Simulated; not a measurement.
# BAs monolayer under uniaxial strain along the armchair direction, normal to a, with the width clamped, part 3 of 3

Aim: how do the optical modes of BAs monolayer shift and split under this strain?

DFT PBE, scalar-relativistic, plane waves, PAW; PAW set soft_1.

So far, highest optical mode at the zone centre (no LO-TO term) (cm⁻¹): step 4 (modes at rest) 805; step 6 (strain 5 %) 748.

### Step 7. A member of the series: uniaxial strain of -3 % along the armchair direction, normal to a, with the width clamped

The cell takes a uniaxial strain of -3 % along the armchair direction, normal to a, with the width clamped. The cell is held, and the atoms relax in it.

File input.yaml:

```yaml
crystal:
  lattice:
    - [3.3844683208, 0.0, 0.0]
    - [-1.6922341604, 2.8431044779, 0.0]
    - [0.0, 0.0, 23.8]
  atoms:
    - { symbol: B, position: [0.3323876468, 0.6647752936, 0.4201680672] }
    - { symbol: As, position: [0.6676123532, 0.3352247064, 0.4201680672] }
  periodic: [true, true, false]
kpoints:
  mp_grid: { grid: [9, 9, 1] }
hamiltonian:
  xc: pbe
  pseudopotentials: { kind: paw, paw: { folder: soft_1 } }
scf:
  occupations: { method: gaussian, width: 0.02 }
output:
  forces: true
  stress: true
  eigenvalues: true
relax:
  adjacent_minimum: "off"
  f_tol: 0.001
  max_steps: 60
```

Command:

```console
$ dft run input.yaml --threads 4 --pin off --max-ram 16384MiB --backend cpu --events-out ev --progress --plain --runs-dir out
```

Numbers of over 12 decimals in the logs are rounded to 6 here.

The log of the run:

```text
[...]
Crystal: 2 atoms, lattice volume = 229.013 Å³
Basis set: ecut = 420 eV, 4539 PW (Γ), exchange–correlation on 48×48×320 points (8 copies of the dense FFT grid, shifted against one another)
Bands: 13, of which v1, the nominal top of the filled ones, is band 9 counted from 1 (8 counted from 0)
Symmetry: 4 space group operations
[...]
° read free of the cell's end (the report's vacuum.weakly_bound_levels)
--- Relaxed structure (4 steps of the walk, 4 accepted, 0 SCFs on fresh bases) ---
  F+E_penalty+E_count = -5011.31169665 eV   max|allowed force component| = 7.555e-4 eV/Å
  cell:  # Å, volume = 229.0130 Å³
    - [3.3844683208, 0.0, 0.0]
    - [-1.6922341604, 2.8431044779, 0.0]
    - [0.0, 0.0, 23.8]
  atoms:
    - { symbol: B, position: [0.331838, 0.663676, 0.420168] }
    - { symbol: As, position: [0.668162, 0.336324, 0.420168] }
[key lines of the parts left out:]
SCF converged after 5 iterations
Free energy (F): -5011.311697 eV
Fermi energy:    -4.473050 eV
P = ½ c Tr σ = 2.6312 N/m
```

Wall time 6.5 s (4 threads of Arm Neoverse V2, shared host); peak memory 0.49 GiB.

The steps of the relaxation:

```tsv
step	energy less that of the first step (eV)	largest force component (eV/Å)
1	0.0000	0.1614
2	-0.0004	0.0730
3	-0.0005	0.0008
4	-0.0005	0.0008
```

Forces are held to the 4 operations that the run works with; a distortion that breaks them can't arise in this run.

This step gave:

```yaml
gap_on_the_k_mesh: 0.7367 eV
area_per_atom: 4.811 Å²
```

The largest force component left is 0.76 meV/Å.

### Step 8. Modes of this member: uniaxial strain of -3 % along the armchair direction, normal to a, with the width clamped

The zone-centre modes follow for uniaxial strain of -3 % along the armchair direction, normal to a, with the width clamped.

input.yaml, the sections that differ from step 7:

```yaml
crystal:
  lattice:
    - [3.3844683208, 0.0, 0.0]
    - [-1.6922341604, 2.8431044779, 0.0]
    - [0.0, 0.0, 23.8]
  atoms:
    - { symbol: B, position: [0.3318381384, 0.6636762768, 0.4201680672] }
    - { symbol: As, position: [0.6681618616, 0.3363237232, 0.4201680672] }
  periodic: [true, true, false]
scf:
  occupations: { method: fixed }
output:
  eigenvalues: true
phonons:
  method: dfpt
# kpoints, hamiltonian: as in step 7
# relax: removed
```

The log of the run:

```text
[...]
Crystal: 2 atoms, lattice volume = 229.013 Å³
Basis set: ecut = 420 eV, 4539 PW (Γ), exchange–correlation on 48×48×320 points (8 copies of the dense FFT grid, shifted against one another)
Bands: 13, of which v1, the nominal top of the filled ones, is band 9 counted from 1 (8 counted from 0)
Symmetry: 4 space group operations
[...]
k-point 24: bands = [... 5 lower, -17.0116, -11.6588, -9.6392, -6.7325, -2.0336, 0.8851 (0.8851°), 1.3331, 2.0843]
  ° read free of the cell's end (the report's vacuum.weakly_bound_levels)
[...]
ASR residual: 4.023e-5 → 0.000e0 eV/Å²; symmetrization residual: 2.530e-6 eV/Å²
[...]
ASR residual per site (eV/Å²): 4.02e-5 2.20e-5
  Γ frequencies (cm⁻¹): 0.00 0.00 0.00 170.35 845.78 860.55
[...]
[key lines of the parts left out:]
SCF converged after 9 iterations
Free energy (F): -5011.311697 eV
Fermi energy:    -4.841396 eV
```

It took 11 s on 4 threads; peak memory 0.7 GiB; 40 s of CPU time.

This step gave:

```yaml
sum_rule_residual_before_enforcement: 4.02e-5 eV/Å²
highest_optical_mode_at_the_zone_centre_no_lo_to_term: 860.5 cm⁻¹
lowest_optical_zone_centre_mode: 170.3 cm⁻¹
```

Without the LO-TO term. Patterns of degenerate modes are one choice out of their space. Modes at Γ, with each element's share of the kinetic energy:

```tsv
mode	frequency (cm⁻¹)	symmetry	B %	As %
1	0.0	acoustic	13	87
2	0.0	acoustic	13	87
3	0.0	acoustic	13	87
4	170.3	B1	87	13
5	845.8	B2	87	13
6	860.5	A1	87	13
```

The lowest optical mode is real, 170 cm⁻¹, and the highest lies at 860.5 cm⁻¹.

For the highest optical mode at the zone centre (no LO-TO term), step 4 gave 805 cm⁻¹; this run, with strain -3 %, gives 861 cm⁻¹ (+7 %).

### Step 9. All members side by side

The members are set side by side, also those not shown above.

Energies are extrapolated to zero smearing, and E0 is that at rest; the cell is clamped and the atoms are relaxed. State of the crystal along the series:

```tsv
strain (%)	E - E0 (meV/atom)	gap on mesh (eV)
-3	18.32	0.7367
-2	8.019	0.7402
-1	1.971	0.7465
0	0	0.7552
1	1.911	0.7665
2	7.518	0.7803
3	16.63	0.7966
4	29.06	0.8154
5	44.62	0.8368
```

Optical modes are counted from below at rest and tracked from member to member by their patterns, and modes that stay within 0.3 cm⁻¹ of each other stand once; labels, where given, are those at rest, then, where named, those of the strained cell; the cell is clamped and the atoms are relaxed. Optical modes along the series:

```tsv
strain (%)	optical mode 1 A2'' (cm⁻¹)	optical mode 2 E' to A1 single part (cm⁻¹)	optical mode 3 E' single part (cm⁻¹)
-3	170.3	860.5	845.8
-2	176.5	842.2	831.8
-1	181.6	823.9	818.3
0	185.8	805.4	805.4
1	189	787	793
2	191.4	768.7	781
3	192.9	750.4	769.6
4	193.7	732.2	758.6
5	193.7	714.2	748.1
```

Value and slope at zero strain of a cubic (a lower polynomial where under five rows exist) through the rows within 2 % of rest. Slopes at rest:

```tsv
mode	frequency (cm⁻¹)	shift per percent of strain (cm⁻¹)
optical mode 1 A2''	185.8	3.69
optical mode 2 E' to A1 single part	805.4	-18.42
optical mode 3 E' single part	805.4	-12.67
```

### Step 10. What came out

```
members                                                          : 9
highest optical mode at the zone centre (no LO-TO term), at rest : 805.4 cm⁻¹
optical mode 1 A2'', shift per percent                           : 3.69 cm⁻¹
optical mode 2 E' to A1 single part, shift per percent           : -18.42 cm⁻¹
optical mode 3 E' single part, shift per percent                 : -12.67 cm⁻¹
```

In words: The strain lowers the symmetry: the level at 805.4 cm⁻¹ splits, into 714.2 and 748.1 cm⁻¹ at +5 %. Within 2 % of rest optical mode 1 A2'' bends away from a straight line, so a single slope holds only near rest. The fastest shift in the table of slopes is -18.4 cm⁻¹ for each percent (optical mode 2 E' to A1 single part). The width is clamped, so the contraction across the strain that a free sheet shows is left out. These are harmonic frequencies at zero temperature: anharmonic shifts, linewidths and thermal expansion are left out. The starting cell was built on a prototype and not taken from a measurement. Only the zone centre was solved, so an instability at another wavevector cannot show here. In a sheet the LO-TO splitting vanishes at the zone centre, so no such term is missing here.

[Logs are printed without paths, hosts, clocks, repeated set-up lines and the standing remarks that a program may print on its own settings, such as how far it seeks lower states.]

[Hosts, paths, dates, database ids (printed as entryN), source tags and the programs' standing remarks are cut or masked in the printed files.]
